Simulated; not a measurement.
Computed results, one entry a study.

```
! title: Current across vacuum gaps: Au(111) / 4.0 Å vacuum / Au(111) and others
! method: plane-wave DFT, PBE, PAW files; density and current solved under bias between two reservoirs (Landauer), atoms on ideal sites (and 2 further levels or steps)
! program: unnamed code
! settings of one run: cutoff 420 eV, 8×8×1 k-mesh, Fermi-Dirac occupations, smearing width 0.1 eV, left face Au(111), right face Au(111), gap 4 A, plane to plane
! cost: 2 runs, 13 min in all on 4 threads of Arm Neoverse V1, shared host (the runs of this entry)
! notes: The program’s warnings: xc potential rough in thin density. Spin-orbit coupling is left out, which matters for Au.
! I/V at 0.4 V, gap 4 Å: 0.1906 G0 per cell
! I/V at 0.4 V, gap 5.5 Å: 0.01054 G0 per cell
! decay constant β between the two widest gaps: 1.93 Å⁻¹
! apparent barrier ħ²β²/8m from the widest gaps: 3.55 eV
CELL_PARAMETERS angstrom
2.88376 0.00000 0.00000
-1.44188 2.49741 0.00000
0.00000 0.00000 65.09157
ATOMIC_POSITIONS crystal
Au 0.00000 0.00000 0.10754
Au 0.33333 0.66667 0.14371
Au 0.66667 0.33333 0.17989
Au 0.00000 0.00000 0.21606
Au 0.33333 0.66667 0.25223
Au 0.66667 0.33333 0.28841
Au 0.00000 0.00000 0.32458
Au 0.33333 0.66667 0.36075
Au 0.66667 0.33333 0.39693
Au 0.00000 0.00000 0.43310
Au 0.33333 0.66667 0.46927
Au 0.00000 0.00000 0.53073
Au 0.33333 0.66667 0.56690
Au 0.66667 0.33333 0.60307
Au 0.00000 0.00000 0.63925
Au 0.33333 0.66667 0.67542
Au 0.66667 0.33333 0.71159
Au 0.00000 0.00000 0.74777
Au 0.33333 0.66667 0.78394
Au 0.66667 0.33333 0.82011
Au 0.00000 0.00000 0.85629
Au 0.33333 0.66667 0.89246
```

[Logs are printed without paths, hosts, clocks, repeated set-up lines and the standing remarks that a program may print on its own settings, such as how far it seeks lower states.]

[Hosts, paths, dates, database ids (printed as entryN), source tags and the programs' standing remarks are cut or masked in the printed files.]
